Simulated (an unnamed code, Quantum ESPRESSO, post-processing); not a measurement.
# Gate doping of 1T-CdF2, 1 layer, part 5 of 8

Aim: where the induced charge goes and how the bands change when 1T-CdF2, 1 layer is doped by a gate.

Quantum ESPRESSO 7.5; plane-wave DFT, PBE, GBRV ultrasoft pseudopotentials; geometry by the unnamed code with PAW datasets.

So far. Step 7 (SCF with pw.x: charge 0.0128 e against a gate): The run needed 12 iterations to bring the estimated error under 1e-07 Ry. Step 8 (Density by pp.x): The density integrates to 25.987 electrons, as the 25.99 of the input ask.

## 11. Ground state: charge 0.0385 e against a gate

The input, g2.in:

```
&control
  prefix = 'g2'
  outdir = './out'
  pseudo_dir = './pseudo'
  calculation = 'scf'
  tprnfor = .true.
  tefield = .true.
  dipfield = .true.
  gate = .true.
/
&system
  ibrav = 0
  nat = 3
  ntyp = 2
  ecutwfc = 40
  ecutrho = 200
  occupations = 'smearing'
  smearing = 'fd'
  degauss = 0.004
  edir = 3
  emaxpos = 0.226352
  eopreg = 0.01
  eamp = 0.0
  zgate = 0.238352
  block = .true.
  block_1 = 0.156161
  block_2 = 0.320542
  block_height = 2.0
  tot_charge = 0.0385
  nbnd = 19
/
&electrons
  conv_thr = 1e-07
  mixing_beta = 0.4
  electron_maxstep = 120
  mixing_mode = 'local-TF'
  startingpot = 'file'
/
ATOMIC_SPECIES
  F   18.9984  f_pbe_v1.4.uspp.F.UPF
  Cd  112.4140  cd_pbe_v1.uspp.F.UPF
CELL_PARAMETERS angstrom
  3.54880963174863 0.00000000000000 0.00000000000000
  -1.77440481587431 3.07335929428921 0.00000000000000
  0.00000000000000 0.00000000000000 24.33380789530000
ATOMIC_POSITIONS crystal
  F   0.666666666667 0.333333333333 0.459002543664
  Cd  -0.000000000000 -0.000000000000 0.499999418800
  F   0.333333333333 0.666666666667 0.540998037536
K_POINTS automatic
  12 12 1 0 0 0
```

On the command line:

```console
$ cp -r out/g1.save out/g2.save
$ OMP_NUM_THREADS=1 mpirun -n 4 pw.x -nk 4 -in g2.in > g2.out
```

The program printed:

```text
[banner, memory and clock lines left out]
Program PWSCF v.7.5 starts
[...]
Message from routine setup:
[...]
number of electrons       =        25.96
     number of Kohn-Sham states=           19
     kinetic-energy cutoff     =      40.0000  Ry
     charge density cutoff     =     200.0000  Ry
[...]
number of k points=    19  Fermi-Dirac smearing, width (Ry)=  0.0040
[...]
Dense  grid:    85215 G-vectors     FFT dimensions: (  32,  32, 216)
[...]
The initial density is read from file :
[...]
negative rho (up, down):  2.246E-02 0.000E+00
[...]
Starting wfcs are   17 randomized atomic wfcs +    2 random wfcs
[...]
negative rho (up, down):  2.238E-02 0.000E+00
[...]
estimated scf accuracy    <       0.00187220 Ry
[...]
negative rho (up, down):  2.245E-02 0.000E+00
[...]
estimated scf accuracy    <       0.00108395 Ry
[...]
negative rho (up, down):  2.265E-02 0.000E+00
[...]
estimated scf accuracy    <       0.00034609 Ry
[...]
negative rho (up, down):  2.267E-02 0.000E+00
[...]
estimated scf accuracy    <       0.00005593 Ry
[...]
negative rho (up, down):  2.255E-02 0.000E+00
[...]
estimated scf accuracy    <       0.00002647 Ry
[...]
negative rho (up, down):  2.242E-02 0.000E+00
[...]
estimated scf accuracy    <       0.00000892 Ry
[...]
negative rho (up, down):  2.226E-02 0.000E+00
[...]
estimated scf accuracy    <       0.00000611 Ry
[...]
negative rho (up, down):  2.228E-02 0.000E+00
[...]
estimated scf accuracy    <       0.00000334 Ry
[...]
negative rho (up, down):  2.236E-02 0.000E+00
[...]
estimated scf accuracy    <       0.00000168 Ry
[...]
negative rho (up, down):  2.238E-02 0.000E+00
[...]
estimated scf accuracy    <       0.00000072 Ry
[...]
negative rho (up, down):  2.242E-02 0.000E+00
[...]
estimated scf accuracy    <       0.00000034 Ry
[...]
negative rho (up, down):  2.244E-02 0.000E+00
[...]
Total length         45.5244 bohr
[...]
estimated scf accuracy    <       0.00000017 Ry
[...]
negative rho (up, down):  2.247E-02 0.000E+00
[...]
Computed dipole along edir(3) :
[...]
Dipole                0.3770 Ry au,          0.9583 Debye
        Dipole field          0.0026 Ry au,
        Potential amp.       -0.2409 Ry
        Total length         45.5244 bohr
[...]
the Fermi energy is    -6.9788 ev
!    total energy              =    -209.59817147 Ry
     estimated scf accuracy    <       0.00000004 Ry
     smearing contrib. (-TS)   =      -0.00071558 Ry
     internal energy E=F+TS    =    -209.59745588 Ry
[...]
one-electron contribution =   -1357.44383034 Ry
     hartree contribution      =     688.84619712 Ry
     xc contribution           =     -58.13387228 Ry
     ewald contribution        =     514.27376662 Ry
     electric field correction =       0.00099733 Ry
     gate field correction     =       2.85928567 Ry
     convergence has been achieved in  13 iterations
     negative rho (up, down):  2.247E-02 0.000E+00
[...]
Total force =     0.011000     Total SCF correction =     0.000475
[...]
```

Numbers from this step:

| Quantity | Value |
| --- | --- |
| Fermi energy | -6.979 eV |

## 12. Density by pp.x

The input, g2.rho.in:

```
&inputpp
  prefix = 'g2'
  outdir = './out'
  filplot = 'g2.rho.dat'
  plot_num = 0
/
```

On the command line:

```console
$ OMP_NUM_THREADS=1 mpirun -n 4 pp.x -in g2.rho.in > g2.rho.out
```

This step gave:

```
electrons by integration : 25.96 e
```

## 13. Potential by pp.x

The vacuum level is read from the electrostatic potential (plot_num = 11), averaged over planes.

The input, g2.pot.in:

```
&inputpp
  prefix = 'g2'
  outdir = './out'
  filplot = 'g2.pot.dat'
  plot_num = 11
/
```

On the command line:

```console
$ OMP_NUM_THREADS=1 mpirun -n 4 pp.x -in g2.pot.in > g2.pot.out
```

## 14. Band structure: charge 0.0385 e against a gate

The input, g2.bands.in:

```
&control
  prefix = 'g2.bands'
  outdir = './out'
  pseudo_dir = './pseudo'
  calculation = 'bands'
  tefield = .true.
  dipfield = .true.
  gate = .true.
/
&system
  ibrav = 0
  nat = 3
  ntyp = 2
  ecutwfc = 40
  ecutrho = 200
  occupations = 'smearing'
  smearing = 'fd'
  degauss = 0.004
  edir = 3
  emaxpos = 0.226352
  eopreg = 0.01
  eamp = 0.0
  zgate = 0.238352
  block = .true.
  block_1 = 0.156161
  block_2 = 0.320542
  block_height = 2.0
  tot_charge = 0.0385
  nbnd = 19
/
&electrons
  conv_thr = 1e-07
  mixing_beta = 0.4
  electron_maxstep = 120
  mixing_mode = 'local-TF'
/
ATOMIC_SPECIES
  F   18.9984  f_pbe_v1.4.uspp.F.UPF
  Cd  112.4140  cd_pbe_v1.uspp.F.UPF
CELL_PARAMETERS angstrom
  3.54880963174863 0.00000000000000 0.00000000000000
  -1.77440481587431 3.07335929428921 0.00000000000000
  0.00000000000000 0.00000000000000 24.33380789530000
ATOMIC_POSITIONS crystal
  F   0.666666666667 0.333333333333 0.459002543664
  Cd  -0.000000000000 -0.000000000000 0.499999418800
  F   0.333333333333 0.666666666667 0.540998037536
K_POINTS crystal_b
4
  0.0000000000 0.0000000000 0.0000000000 14
  0.5000000000 0.0000000000 0.0000000000 14
  0.3333333333 0.3333333333 0.0000000000 14
  0.0000000000 0.0000000000 0.0000000000 1
```

On the command line:

```console
$ cp -r out/g2.save out/g2.bands.save
$ cp out/g2.xml out/g2.bands.xml
$ OMP_NUM_THREADS=1 mpirun -n 4 pw.x -nk 4 -in g2.bands.in > g2.bands.out
```

The program printed:

```text
[banner, memory and clock lines left out]
Program PWSCF v.7.5 starts
[citation notice left out]

[...]
Message from routine setup:
[...]
bravais-lattice index     =            0
     lattice parameter (alat)  =       6.7063  a.u.
     unit-cell volume          =    1791.0294 (a.u.)^3
     number of atoms/cell      =            3
     number of atomic types    =            2
     number of electrons       =        25.96
     number of Kohn-Sham states=           19
     kinetic-energy cutoff     =      40.0000  Ry
     charge density cutoff     =     200.0000  Ry
     Exchange-correlation= SLA  PW   PBE  PBE
                           (   1   4   3   4   0   0   0)

[...]
PseudoPot. # 1 for F  read from file:
     ./pseudo/f_pbe_v1.4.uspp.F.UPF
     Pseudo is Ultrasoft, Zval =  7.0
     Generated by new atomic code, or converted to UPF format
     Using radial grid of  799 points,  4 beta functions with:
                l(1) =   0
                l(2) =   0
                l(3) =   1
                l(4) =   1
     Q(r) pseudized with  8 coefficients,  rinner =    0.950   0.950   0.950

     PseudoPot. # 2 for Cd read from file:
     ./pseudo/cd_pbe_v1.uspp.F.UPF
     Pseudo is Ultrasoft + core correction, Zval = 12.0
     Generated by new atomic code, or converted to UPF format
     Using radial grid of  889 points,  6 beta functions with:
                l(1) =   0
                l(2) =   0
                l(3) =   1
                l(4) =   1
                l(5) =   2
                l(6) =   2
     Q(r) pseudized with  6 coefficients,  rinner =    1.000   1.000   1.000
                                                       1.000   1.000

     atomic species   valence    mass     pseudopotential
     F                 7.00    18.99840     F ( 1.00)
     Cd               12.00   112.41400     Cd( 1.00)

      6 Sym. Ops. (no inversion) found

                                    s                        frac. trans.

      isym =  1     identity

 cryst.   s( 1) = (     1          0          0      )
                  (     0          1          0      )
                  (     0          0          1      )

 cart.    s( 1) = (  1.0000000  0.0000000  0.0000000 )
                  (  0.0000000  1.0000000  0.0000000 )
                  (  0.0000000  0.0000000  1.0000000 )

      isym =  2     120 deg rotation - cryst. axis [0,0,1]

 cryst.   s( 2) = (     0          1          0      )
                  (    -1         -1          0      )
                  (     0          0          1      )

 cart.    s( 2) = ( -0.5000000 -0.8660254  0.0000000 )
                  (  0.8660254 -0.5000000  0.0000000 )
                  (  0.0000000  0.0000000  1.0000000 )

      isym =  3     120 deg rotation - cryst. axis [0,0,-1]

 cryst.   s( 3) = (    -1         -1          0      )
                  (     1          0          0      )
                  (     0          0          1      )

 cart.    s( 3) = ( -0.5000000  0.8660254  0.0000000 )
                  ( -0.8660254 -0.5000000  0.0000000 )
                  (  0.0000000  0.0000000  1.0000000 )

      isym =  4     inv. 180 deg rotation - cart. axis [1,0,0]

 cryst.   s( 4) = (    -1          0          0      )
                  (     1          1          0      )
                  (     0          0          1      )

 cart.    s( 4) = ( -1.0000000  0.0000000  0.0000000 )
                  (  0.0000000  1.0000000  0.0000000 )
                  (  0.0000000  0.0000000  1.0000000 )

      isym =  5     inv. 180 deg rotation - cryst. axis [0,1,0]

 cryst.   s( 5) = (     1          1          0      )
                  (     0         -1          0      )
                  (     0          0          1      )

 cart.    s( 5) = (  0.5000000  0.8660254  0.0000000 )
                  (  0.8660254 -0.5000000  0.0000000 )
                  (  0.0000000  0.0000000  1.0000000 )

      isym =  6     inv. 180 deg rotation - cryst. axis [1,1,0]

 cryst.   s( 6) = (     0         -1          0      )
                  (    -1          0          0      )
                  (     0          0          1      )

 cart.    s( 6) = (  0.5000000 -0.8660254  0.0000000 )
                  ( -0.8660254 -0.5000000  0.0000000 )
                  (  0.0000000  0.0000000  1.0000000 )

[...]
number of k points=    43  Fermi-Dirac smearing, width (Ry)=  0.0040
[...]
Dense  grid:    85215 G-vectors     FFT dimensions: (  32,  32, 216)

     Smooth grid:    61415 G-vectors     FFT dimensions: (  27,  27, 192)

     Adding charged plate to compensate the charge of the system - add_gatefield
     see PRB 89, 245406 (2014), works only for 2D systems perpendicular to z
                                i.e. 3rd lattice vector is (0,0,c)

        prefactor of the potential in [Ha a.u.]:     0.006211
               position of the gate within cell:     0.23835
         ion-gate + gate-gate contribution to the total energy:     2.859286
                         gate-gate contribution:     0.001833

        Adding potential to prevent charge spilling into region of the gate
        Potential is linearly increased and decreased within the first/last eopreg of block_size
        block_size =  0.16438 in units of unit cell length
        block_height =  2.00000 in Ry

     Check: negative core charge=   -0.000001

     The potential is recalculated from file :
     ./out/g2.bands.save/charge-density

     negative rho (up, down):  2.247E-02 0.000E+00

     Adding external electric field

     Computed dipole along edir(3) :
        Elec. dipole         -1.9372 Ry au,         -4.9240 Debye
        Ion. dipole          -1.9346 Ry au,         -4.9173 Debye
        Dipole                0.3770 Ry au,          0.9583 Debye
        Dipole field          0.0026 Ry au,

        Potential amp.       -0.2409 Ry
        Total length         45.5244 bohr

     Starting wfcs are   17 randomized atomic wfcs +    2 random wfcs

     Band Structure Calculation
     Davidson diagonalization with overlap

     Computing kpt #:     1  of    11 on this pool

     Computing kpt #:     2  of    11 on this pool

     Computing kpt #:     3  of    11 on this pool

     Computing kpt #:     4  of    11 on this pool

     Computing kpt #:     5  of    11 on this pool

     Computing kpt #:     6  of    11 on this pool

     Computing kpt #:     7  of    11 on this pool

     Computing kpt #:     8  of    11 on this pool

     Computing kpt #:     9  of    11 on this pool

     Computing kpt #:    10  of    11 on this pool

     Computing kpt #:    11  of    11 on this pool

     ethr =  3.85E-10,  avg # of iterations = 70.2

     End of band structure calculation

          k = 0.0000 0.0000 0.0000 (  7665 PWs)   bands (ev):

   -27.3206 -26.8389 -12.5598 -12.5598 -12.1340 -11.5815 -11.5815  -8.6607
    -8.2984  -8.2984  -7.9084  -7.1109  -7.1109  -3.2354   0.3114   1.2291
     1.6948   2.4290   3.4378

          k = 0.0357 0.0206 0.0000 (  7677 PWs)   bands (ev):

   -27.3181 -26.8399 -12.5539 -12.5524 -12.1289 -11.5857 -11.5834  -8.6947
    -8.3023  -8.2879  -7.9025  -7.1287  -7.1141  -3.1993   0.3368   1.2498
     1.7156   2.4490   3.4563

[...]
```

This step gave:

| Property | Result |
| --- | --- |
| valence top, on the run's zero | -7.111 eV |
| conduction bottom, on the run's zero | -3.235 eV |
| gap by band count | 3.875 eV |

Band numbers count within the set of bands kept for display. Electronic bands along the path, in eV, zero at the Fermi level; v1 is the highest filled band, c1 the lowest empty one:

```tsv
point	v4	v3	v2	v1	c1
Γ	-1.32	-0.93	-0.13	-0.13	3.74
halfway	-1.53	-0.85	-0.59	-0.19	5.21
M	-2.04	-1.15	-0.42	-0.15	7.22
halfway	-1.92	-1.28	-0.42	-0.29	7.40
K	-1.88	-1.62	-0.42	-0.37	7.64
halfway	-1.53	-0.91	-0.56	-0.28	5.61
Γ	-1.32	-0.93	-0.13	-0.13	3.74
```

Along this path the valence top lies at Γ and the conduction bottom at Γ. The valence levels at Γ and M lie only 0.02 eV apart, so strain, functional or spin-orbit coupling can change their order.

## 15. Induced charge

The planar mean oscillates, so the rows of the table below give means over windows of 0.5 Å about each position, cut where the curve ends. Its maxima inside the range that stand out by 2 % of the span (Å: e/Å³): 10.93: -0.00132, 12.05: -1.5e-4, 12.84: 1.6e-4. Its minima: 10.59: -0.00199, 11.27: -0.00228, 12.39: -4.2e-4, 13.18: -8.9e-4.

Table of planar mean by z; means over each step:

```tsv
z (Å)	planar mean (e/Å³)
6.5	-8.7e-8
7.0	-4.4e-7
7.5	-1.9e-6
8.0	-6.3e-6
8.5	-2.3e-5
9.0	-8.7e-5
9.5	-3.1e-4
10.0	-9.1e-4
10.5	-0.00179
11.0	-0.00173
11.5	-0.00124
12.0	-1.9e-4
12.5	-2.1e-4
13.0	-2.9e-4
13.5	-2.6e-4
14.0	-1.3e-5
14.5	1.6e-6
15.0	1.4e-6
15.5	4.4e-7
16.0	1.1e-7
```

The running integral, electrons below z by z:

z (Å), running integral, electrons below z (e/Å²) and a bar from the least value:
```
        7    0.00000 ##############################
        8    0.00000 ##############################
        9   -0.00004 ##############################
       10   -0.00044 ##########################
       11   -0.00203 #############
       12   -0.00311 ####
       13   -0.00326 ##
       14   -0.00353 
       15   -0.00353 
       16   -0.00353 
       17   -0.00353 
       18   -0.00353 
       19   -0.00353 
       20   -0.00353 
       21   -0.00353 
       22   -0.00353 
       23   -0.00353 
       24   -0.00353
```

## 16. Ground state: charge 0.0771 e against a gate

g3.in is the input of step 11 with these lines changed:

```diff
@@ -1,3 +1,3 @@
 &control
-  prefix = 'g2'
+  prefix = 'g3'
   outdir = './out'
@@ -28,3 +28,3 @@
   block_height = 2.0
-  tot_charge = 0.0385
+  tot_charge = 0.0771
   nbnd = 19
```

On the command line:

```console
$ cp -r out/g2.save out/g3.save
$ OMP_NUM_THREADS=1 mpirun -n 4 pw.x -nk 4 -in g3.in > g3.out
```

The program printed:

```text
[banner, memory and clock lines left out]
Program PWSCF v.7.5 starts
[...]
Message from routine setup:
[...]
number of electrons       =        25.92
     number of Kohn-Sham states=           19
     kinetic-energy cutoff     =      40.0000  Ry
     charge density cutoff     =     200.0000  Ry
[...]
number of k points=    19  Fermi-Dirac smearing, width (Ry)=  0.0040
[...]
Dense  grid:    85215 G-vectors     FFT dimensions: (  32,  32, 216)
[...]
The initial density is read from file :
[...]
negative rho (up, down):  2.244E-02 0.000E+00
[...]
Starting wfcs are   17 randomized atomic wfcs +    2 random wfcs
[...]
negative rho (up, down):  2.237E-02 0.000E+00
[...]
estimated scf accuracy    <       0.00534391 Ry
[...]
negative rho (up, down):  2.259E-02 0.000E+00
[...]
estimated scf accuracy    <       0.00281875 Ry
[...]
negative rho (up, down):  2.317E-02 0.000E+00
[...]
estimated scf accuracy    <       0.00096721 Ry
[...]
negative rho (up, down):  2.325E-02 0.000E+00
[...]
estimated scf accuracy    <       0.00015172 Ry
[...]
negative rho (up, down):  2.306E-02 0.000E+00
[...]
estimated scf accuracy    <       0.00006719 Ry
[...]
negative rho (up, down):  2.278E-02 0.000E+00
[...]
estimated scf accuracy    <       0.00002556 Ry
[...]
negative rho (up, down):  2.228E-02 0.000E+00
[...]
estimated scf accuracy    <       0.00001631 Ry
[...]
negative rho (up, down):  2.219E-02 0.000E+00
[...]
estimated scf accuracy    <       0.00000902 Ry
[...]
negative rho (up, down):  2.232E-02 0.000E+00
[...]
estimated scf accuracy    <       0.00000543 Ry
[...]
negative rho (up, down):  2.235E-02 0.000E+00
[...]
estimated scf accuracy    <       0.00000224 Ry
[...]
negative rho (up, down):  2.238E-02 0.000E+00
[...]
estimated scf accuracy    <       0.00000197 Ry
[...]
negative rho (up, down):  2.239E-02 0.000E+00
[...]
estimated scf accuracy    <       0.00000058 Ry
[...]
negative rho (up, down):  2.242E-02 0.000E+00
[...]
Total length         45.5244 bohr
[...]
estimated scf accuracy    <       0.00000015 Ry
[...]
negative rho (up, down):  2.246E-02 0.000E+00
[...]
Computed dipole along edir(3) :
[...]
Dipole                0.7542 Ry au,          1.9169 Debye
        Dipole field          0.0053 Ry au,
        Potential amp.       -0.4818 Ry
        Total length         45.5244 bohr
[...]
the Fermi energy is    -7.3409 ev
!    total energy              =    -207.07264238 Ry
     estimated scf accuracy    <       0.00000006 Ry
     smearing contrib. (-TS)   =      -0.00123887 Ry
     internal energy E=F+TS    =    -207.07140351 Ry
[...]
one-electron contribution =   -1356.10753650 Ry
     hartree contribution      =     687.12407865 Ry
     xc contribution           =     -58.09905999 Ry
     ewald contribution        =     514.27376662 Ry
     electric field correction =       0.00399070 Ry
     gate field correction     =       5.73335700 Ry
     convergence has been achieved in  14 iterations
     negative rho (up, down):  2.246E-02 0.000E+00
[...]
Total force =     0.021078     Total SCF correction =     0.000537
[...]
```

Numbers from this step:

| Item | Value |
| --- | --- |
| Fermi energy | -7.341 eV |

## 17. Valence density

The input, g3.rho.in:

```
&inputpp
  prefix = 'g3'
  outdir = './out'
  filplot = 'g3.rho.dat'
  plot_num = 0
/
```

On the command line:

```console
$ OMP_NUM_THREADS=1 mpirun -n 4 pp.x -in g3.rho.in > g3.rho.out
```

Read from the output:

```
electrons by integration : 25.92 e
```

## 18. Electrostatic potential

The input, g3.pot.in:

```
&inputpp
  prefix = 'g3'
  outdir = './out'
  filplot = 'g3.pot.dat'
  plot_num = 11
/
```

On the command line:

```console
$ OMP_NUM_THREADS=1 mpirun -n 4 pp.x -in g3.pot.in > g3.pot.out
```

Each curve counts from the Fermi level of its own run.

The runs together. Potential energy against z:

```tsv
z (Å)	1.2×10¹³ holes per cm² (eV)	3.5×10¹³ holes per cm² (eV)	7.1×10¹³ holes per cm² (eV)
0	8.57	8.58	8.56
1	8.57	8.58	8.56
2	8.57	8.58	8.56
3	8.57	8.58	8.56
4	30.2	30.3	30.2
5	35.8	35.8	35.8
6	36.8	39.0	42.1
7	36.6	38.3	40.9
8	9.20	10.5	12.4
9	8.98	9.84	11.1
10	8.57	9.02	9.64
11	0.387	0.546	0.720
12	-4.97	-4.91	-4.88
13	-2.92	-2.90	-2.91
14	7.81	7.82	7.80
15	8.55	8.56	8.54
16	8.57	8.58	8.56
17	8.57	8.58	8.56
18	8.57	8.58	8.56
19	8.57	8.58	8.56
20	8.57	8.58	8.56
21	8.57	8.58	8.56
22	8.57	8.58	8.56
23	8.57	8.58	8.56
24	8.57	8.58	8.56
```

(Continued in part 6 of 8.)

[Logs are printed without paths, hosts, clocks, repeated set-up lines and the standing remarks that a program may print on its own settings, such as how far it seeks lower states.]

[Hosts, paths, dates, database ids (printed as entryN), source tags and the programs' standing remarks are cut or masked in the printed files.]

[Maps of the electrostatic potential energy from the unnamed code leave out the sawtooth potential of an applied field or a dipole correction, so their vacuum need not be flat; planar profiles and work functions include it.]
